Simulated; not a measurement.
# What other settings do to the phonons of CuF (model cell, started as CsCl type), part 2 of 2

Aim: a phonon run on CuF (model cell, started as CsCl type) at the usual settings, then tests of other inputs against it.

DFT r2SCAN, scalar-relativistic, plane waves, PAW.

So far, highest frequency on the path or at a solved wavevector (cm⁻¹): step 3 (phonons on a q mesh) 273.

The structure was built from a prototype and need not be the compound's stable phase.

## Step 5: Test: SCF threshold 1e-07 eV

The change under test: SCF threshold 1e-07 eV. Left out, the threshold of a response run is 1e-10 eV or tighter, since second derivatives need a tighter ground state than energies do; the typed value is looser. Against the base run the input also has a 2×2×2 q mesh.

The input, input.yaml:

```yaml
crystal:
  lattice:
    - [2.7384665451, 0.0, 0.0]
    - [0.0, 2.7384665451, 0.0]
    - [0.0, 0.0, 2.7384665451]
  atoms:
    - { symbol: Cu, position: [0.0, 0.0, 0.0] }
    - { symbol: F, position: [0.5, 0.5, 0.5] }
kpoints:
  mp_grid: { grid: [16, 16, 16] }
hamiltonian:
  xc: r2scan
scf:
  occupations: { method: methfessel_paxton, width: 0.15 }
  convergence: { dr2_threshold: 1.0e-07 }
output:
  eigenvalues: true
phonons:
  method: dfpt
  qmesh: [2, 2, 2]
  temperatures: { t_max: 1000, t_step: 50 }
  qpath:
    path:
      - [[0.0, 0.0, 0.0], [0.0, 0.5, 0.0], [0.5, 0.5, 0.0], [0.0, 0.0, 0.0], [0.5, 0.5, 0.5], [0.0, 0.5, 0.0]]
      - [[0.5, 0.5, 0.5], [0.5, 0.5, 0.0]]
    npoints: 10
```

Started as:

```sh
> dft run input.yaml --threads 4 --pin off --max-ram 7168MiB --backend cpu --events-out ev --progress --plain --runs-dir out
```

Numbers of over 12 decimals in the logs are rounded to 6 here.

The program printed:

```text
Engine: dft, aarch64-unknown-linux-gnu
Pseudopotentials: kind: paw
Pseudopotential: Cu, paw, valence charge 19, recommended cutoff 500 eV (meta_gga), Cu.paw
Pseudopotential: F, paw, valence charge 7, recommended cutoff 500 eV (meta_gga), F.paw
Functional definition: r2SCAN
  parameter k0 = 0.174
  parameter k1 = 0.065
  parameter a1 = 4.9479
  exchange = r2scan_x(k0 = k0, k1 = k1, a1 = a1)
  correlation = r2scan_c
Crystal: 2 atoms, lattice volume = 20.536 Å³
Basis set: ecut = 500 eV, 485 PW (Γ), exchange–correlation on 200×200×200 points (1000 copies of the dense FFT grid, shifted against one another)
Bands: 17, of which v1, the nominal top of the filled ones, is band 13 counted from 1 (12 counted from 0)
Symmetry: 48 space group operations
k-points: 405 of 4096 (irreducible under 8 space group operations, time reversal used)
Non-local potential: Cu, projectors of the file, l = 0: 3, l = 1: 2, l = 2: 3, l = 3: 1
Non-local potential: F, projectors of the file, l = 0: 2, l = 1: 2, l = 2: 1
PAW form: soft (Blöchl's): semilocal exchange-correlation on the pseudo side does not see the compensation charge
PAW frozen core: Cu, regenerated for the run's functional (the file was generated under x = pbe(κ = 0.804, μ = 0.219515), c = pbe(β = 0.066725))
PAW frozen core: F, regenerated for the run's functional (the file was generated under x = pbe(κ = 0.804, μ = 0.219515), c = pbe(β = 0.066725))
PAW one-centre angular grid: Cu, 590 points (default); XC on 160 Gauss nodes
PAW one-centre angular grid: F, 302 points (default); XC on 160 Gauss nodes
Initial density: superposition of atomic densities (neutral atoms: chi_scale 0, normalization atom), corrected by the library's trained network
Initial wavefunctions: pseudopotential atomic-orbital guess
Functional: x = r2scan, c = r2scan; τ floored in thin density (d = 2e-4 eV/Å³)
SCF iter   1: F=—  HF=-7439.911284 eV  |F-HF|=—  |Δ(HF+E_count)|=         —  Δρ=4.43e-2  dr2=2.22e-1  dr2_τ=1.90e-2  ethr=1.77e-3  ⟨swp⟩=4.4  Hψ=28337  notcnv=0
preconditioner: auto → none  [metal: Δε(μ)=0.004 eV  Ē_g=15.964 eV  σ=0.150 eV  W_gap=0.02  n_scr=6 (ndim 8)  ℏωp=34.8 eV  f_vac=0.000  D(μ)=1.45/eV (n_scr^D=18)  sad-step TF]
SCF iter   2: F=—  HF=-7439.898007 eV  |F-HF|=—  |Δ(HF+E_count)|=   1.33e-2  S|Δr|=    0.00e0  Δρ=1.24e-2  dr2=1.58e-2  dr2_τ=3.40e-3  ethr=8.55e-4  ⟨swp⟩=2.0  Hψ=13769  notcnv=0
SCF iter   3: F=—  HF=-7439.884816 eV  |F-HF|=—  |Δ(HF+E_count)|=   1.32e-2  S|Δr|=    0.00e0  Δρ=1.11e-2  dr2=1.50e-2  dr2_τ=5.33e-4  ethr=6.07e-5  ⟨swp⟩=2.0  Hψ=13692  notcnv=0
SCF iter   4: F=—  HF=-7439.882733 eV  |F-HF|=—  |Δ(HF+E_count)|=   2.08e-3  S|Δr|=    0.00e0  Δρ=4.89e-3  dr2=3.82e-3  dr2_τ=2.83e-4  ethr=5.78e-5  ⟨swp⟩=1.0  Hψ=10128  notcnv=0
SCF iter   5: F=—  HF=-7439.881703 eV  |F-HF|=—  |Δ(HF+E_count)|=   1.03e-3  S|Δr|=    0.00e0  Δρ=1.28e-3  dr2=2.23e-4  dr2_τ=7.72e-6  ethr=1.47e-5  ⟨swp⟩=2.0  Hψ=7928  notcnv=0
SCF iter   6: F=—  HF=-7439.881812 eV  |F-HF|=—  |Δ(HF+E_count)|=   1.08e-4  S|Δr|=    0.00e0  Δρ=3.66e-4  dr2=2.15e-5  dr2_τ=7.78e-7  ethr=8.56e-7  ⟨swp⟩=2.0  Hψ=8969  notcnv=0
SCF iter   7: F=—  HF=-7439.881804 eV  |F-HF|=—  |Δ(HF+E_count)|=   7.67e-6  S|Δr|=    0.00e0  Δρ=5.33e-5  dr2=3.49e-7  dr2_τ=8.09e-9  ethr=8.29e-8  ⟨swp⟩=2.4  Hψ=9579  notcnv=0
SCF iter   8: F=-7439.881804 eV  HF=-7439.881804 eV  |F-HF|=5.03e-10  |Δ(HF+E_count)|=   2.50e-9  S|Δr|=    0.00e0  Δρ=4.16e-6  dr2=2.09e-9  dr2_τ=1.86e-10  ethr=3.85e-10  ⟨swp⟩=8.2  Hψ=43611  notcnv=0
SCF 1 converged in 8 iterations: F = -7439.881804 eV  dr2 = 2.09e-9
[...]
k-points: 165 of 4096
[...]
SCF 2 converged in 2 iterations: F = -7439.881798 eV  dr2 = 1.66e-9
phonons: the bands overlap, so this run is a metal and interpolates without the dipole-dipole term. If the crystal is really an insulator or semiconductor, its LO-TO splitting is missing
DFPT response loops at Γ: preconditioner auto → Kerker (q_TF=auto, 2.838 Å⁻¹) (partly filled bands, converged f_vac=0.000); β = 1.00, the filter's whole step (`scf.mixing.beta` (0.50) is not read by the response loops under this deck's `scf.mixing.preconditioner`; to damp them name `kerker` or `kerker_dos`, under which they read `scf.mixing.beta`, and type it under 1.00, their step now; both keys bind the ground state too); Broyden in place of MSR1
NSCF: frozen V_eff on 165 k-points
NSCF: frozen V_eff on 1458 k-points
DFPT response loops at q = (0, 0, -0.5) (fractional): mixed as the last ones told, above
```

Elapsed: 86 s, on 4 threads of Arm Neoverse V1, shared host; peak memory 2.9 GiB.

The run was cut off at the time limit after its SCF cycle had converged; no result of it is taken.

## Step 6: Outcome

* highest optical mode at the zone centre (no LO-TO term), base: 69.3 cm⁻¹
* lowest optical zone-centre mode, base: 69.3 cm⁻¹

In words: With three SCF iterations the run did not converge: too few SCF iterations. With SCF threshold 1e-07 eV the run was stopped at its time limit after 86 s, which says nothing on the setting. The base run itself has imaginary modes: it ran to its end, but the structure is not a minimum. With no gap, or one that is small against the smearing, the frequencies hang on the k mesh and the smearing, most of all near Kohn anomalies. A semilocal functional can close a gap that the real compound would have, so the metallic treatment may be an artefact of the level. The starting cell was built on a prototype and not taken from a measurement, so the phase need not exist. These are harmonic frequencies at zero temperature: anharmonic shifts, linewidths and thermal expansion are left out.

[Logs are printed without paths, hosts, clocks, repeated set-up lines and the standing remarks that a program may print on its own settings, such as how far it seeks lower states.]

[Hosts, paths, dates, database ids (printed as entryN), source tags and the programs' standing remarks are cut or masked in the printed files.]
